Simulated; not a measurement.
# The (110) face of bcc Ta (7-atom slab): surface electronic structure, part 3 of 3

Aim: the bands that angle-resolved photoemission would see on the (110) face of bcc Ta (7-atom slab), and the vacuum level. Spin–orbit coupling is left out of the bands unless a step names it.

DFT, PBEsol, plane-wave PAW, scalar-relativistic; PAW set soft_1.

So far, work function, upper face (eV): step 2 (relaxation) 4.83.

### Step 3. Bands by layer (continued)

Shapes are the site's partial DOS without matrix elements, which overweights lines from ligand s bands. Intensity, Ta L-beta5 against emission energy less the core level's binding energy, zero at the Fermi level; read off at these points:

```
emission energy less the core level's binding energy (eV)  intensity, Ta L-beta5 (% of the unpolarised maximum)
                                                     -9.5                                                  12.2
                                                     -9.0                                                  13.8
                                                     -8.5                                                  15.9
                                                     -8.0                                                  18.3
                                                     -7.5                                                  21.4
                                                     -7.0                                                  25.1
                                                     -6.5                                                  29.7
                                                     -6.0                                                  35.4
                                                     -5.5                                                  42.1
                                                     -5.0                                                  50.0
                                                     -4.5                                                  58.8
                                                     -4.0                                                  68.1
                                                     -3.5                                                  77.4
                                                     -3.0                                                  85.9
                                                     -2.5                                                  93.0
                                                     -2.0                                                  98.0
                                                     -1.5                                                 100.0
                                                     -1.0                                                  98.1
                                                     -0.5                                                  92.2
                                                      0.0                                                  82.9
                                                      0.5                                                  71.7
                                                      1.0                                                  60.5
```

Shapes are the site's partial DOS without matrix elements, which overweights lines from ligand s bands. Emission peaks, by row:

```
      line  energy (eV)  height (%)
Ta L-beta5         -1.5         100
```

The spectra weight each projected shell by its atomic cross section (Dirac–Hartree–Slater) and angular factor, for unpolarised light with the analyser at 60° from the beam. Broadening, on top of any smearing of the DOS itself: a Gaussian of 0.35 eV and a Lorentzian of 0.1 eV plus 0.05 times the binding energy (full widths), Fermi edge at 77 K. Each atom is damped by exp[−depth/(λ cos θ)], θ = 75° from the normal, λ from the universal curve. The files freeze Ta 4f, so the spectra stop above those lines. Curves are cut 10 eV under the photon energy, above any shell that the free atom's threshold puts out of reach, or at the lower edge of the window: 9.7 eV at 21.2 eV, 9.7 eV at 40.8 eV, 9.7 eV at 400 eV, 9.7 eV at 1486.7 eV and 9.7 eV at 5950 eV. A star in tables and legends marks shells that hold the states left over by the projection (1.6 % of the filled ones), a stand-in for orbitals that the files don't project on. Dipole terms alone, which is rough above 3 keV; no background, satellites or final-state effects.

How the area divides among the shells (%):

```
shell  21.2 eV  40.8 eV  400 eV  1486.7 eV  5950 eV
Ta 6s      0.1      0.2     6.1        3.9     10.1
Ta 5d     99.7     99.7    93.6       95.8     89.4
```

Regions along c: top from 17.5 to 24.8 Å, middle from 10.7 to 17.4 Å.

States with weight above 0.08 nearest the zero at (½,0) of the zone, within the window kept, -7.8 to 1.7 eV (levels that the program groups as degenerate share a row):

```
E (eV)  weight, total  weight, top  weight, middle
 -1.41           1.00         0.32            0.34
 -1.37           1.00         0.38            0.24
 -1.35           1.00         0.29            0.41
 -1.31           1.00         0.32            0.35
 -0.43           1.00         0.27            0.44
 -0.25           1.00         0.21            0.55
  0.09           1.00         0.38            0.21
  0.52           1.00         0.27            0.44
  1.03           1.00         0.21            0.56
  1.33           1.00         0.41            0.18
```

States with weight above 0.08 nearest the zero at Γ of the zone, within the window kept, -7.8 to 1.7 eV (levels that the program groups as degenerate share a row):

```
E (eV)  weight, total  weight, top  weight, middle
 -0.66           1.00         0.20            0.58
 -0.46           1.00         0.43            0.12
 -0.39           1.00         0.45            0.09
 -0.13           1.00         0.31            0.38
  0.21           1.00         0.12            0.73
  0.26           1.00         0.21            0.57
  0.37           1.00         0.37            0.26
  0.67           1.00         0.18            0.64
  0.68           1.00         0.37            0.22
  0.69           1.00         0.17            0.63
```

States with weight above 0.08 nearest the zero at (0,½) of the zone, within the window kept, -7.8 to 1.7 eV (levels that the program groups as degenerate share a row):

```
E (eV)  weight, total  weight, top  weight, middle
 -3.18           1.00         0.22            0.55
 -2.97           1.00         0.20            0.60
 -2.77           1.00         0.29            0.43
 -1.83           1.00         0.26            0.47
 -1.53           1.00         0.22            0.54
 -1.14           1.00         0.39            0.20
 -0.68           1.00         0.28            0.40
 -0.17           1.00         0.28            0.44
  0.58           1.00         0.22            0.54
  1.15           1.00         0.23            0.51
```

States with weight above 0.08 nearest the zero at (½,½) of the zone, within the window kept, -7.8 to 1.7 eV (levels that the program groups as degenerate share a row):

```
E (eV)  weight, total  weight, top  weight, middle
 -1.41           1.00         0.32            0.34
 -1.37           1.00         0.38            0.24
 -1.35           1.00         0.29            0.41
 -1.31           1.00         0.32            0.35
 -0.43           1.00         0.27            0.44
 -0.25           1.00         0.21            0.55
  0.09           1.00         0.38            0.21
  0.52           1.00         0.27            0.44
  1.03           1.00         0.21            0.56
  1.33           1.00         0.41            0.18
```

The largest force component on a free atom is 0.055 eV/Å, a little over the usual target of 0.03 eV/Å. At the Fermi level the DOS is 8.75 states/eV a cell, and on the broadened curves Ta 5d holds 84 % of the total there.

### Step 4. Summary of results

- work function: 4.83 eV
- Ta 5d centre of the filled part above −10 eV, from the plotted curve, layer 1: -1.63 eV
- Ta 5d centre of the filled part above −10 eV, from the plotted curve, layer 3: -1.80 eV
- Ta 5d centre of the filled part above −10 eV, from the plotted curve, middle: -1.76 eV

What this shows: The Fermi level of the (110) face of bcc Ta (7-atom slab) lies 4.83 eV below the vacuum. No level with weight over 0.3 between −3.0 and 1.8 eV at the labelled points has over 36 % of its weight in the top region and under 6 % in the middle, the test used here for a surface state; levels near these limits can still be surface states of a thicker slab. At 21.2 eV the valence spectrum has its highest listed peaks within 9.25 eV at 0.5 eV (Ta 5d), 1.4 eV (Ta 5d) and 3.0 eV (Ta 5d). At 1486.7 eV the valence spectrum has its highest listed peaks within 9.25 eV at 0.5 eV (Ta 5d), 1.4 eV (Ta 5d) and 3.0 eV (Ta 5d). The shell named is the one with most of the intensity, cross sections included, not always the one with most states there. Small or evenly spaced maxima in the DOS and spectra can be ripples of the k-mesh or the slab's few quantum-well levels. Spin–orbit coupling is left out, which matters for the heavy atoms here. The slab's own atoms span 13.7 Å, so bulk bands appear as a few quantum-well levels, and states of the two faces can mix.

What the underlying runs cost (PBEsol, Ta, 7 atoms, cutoff 420 eV), all on 4 threads of Intel Xeon at 2.50GHz (Skylake/Cascade Lake), shared host:

| run | k-mesh | wall time |
| --- | --- | --- |
| relaxation of atoms | 12×12×1 | 85 s |
| SCF, states at listed k-points and DOS | 16×16×1 | 49 s |

[Logs are printed without paths, hosts, clocks, repeated set-up lines and the standing remarks that a program may print on its own settings, such as how far it seeks lower states.]

[Hosts, paths, dates, database ids (printed as entryN), source tags and the programs' standing remarks are cut or masked in the printed files.]

[Maps of the electrostatic potential energy from the program leave out the sawtooth potential of an applied field or a dipole correction, so their vacuum need not be flat; work functions include it.]
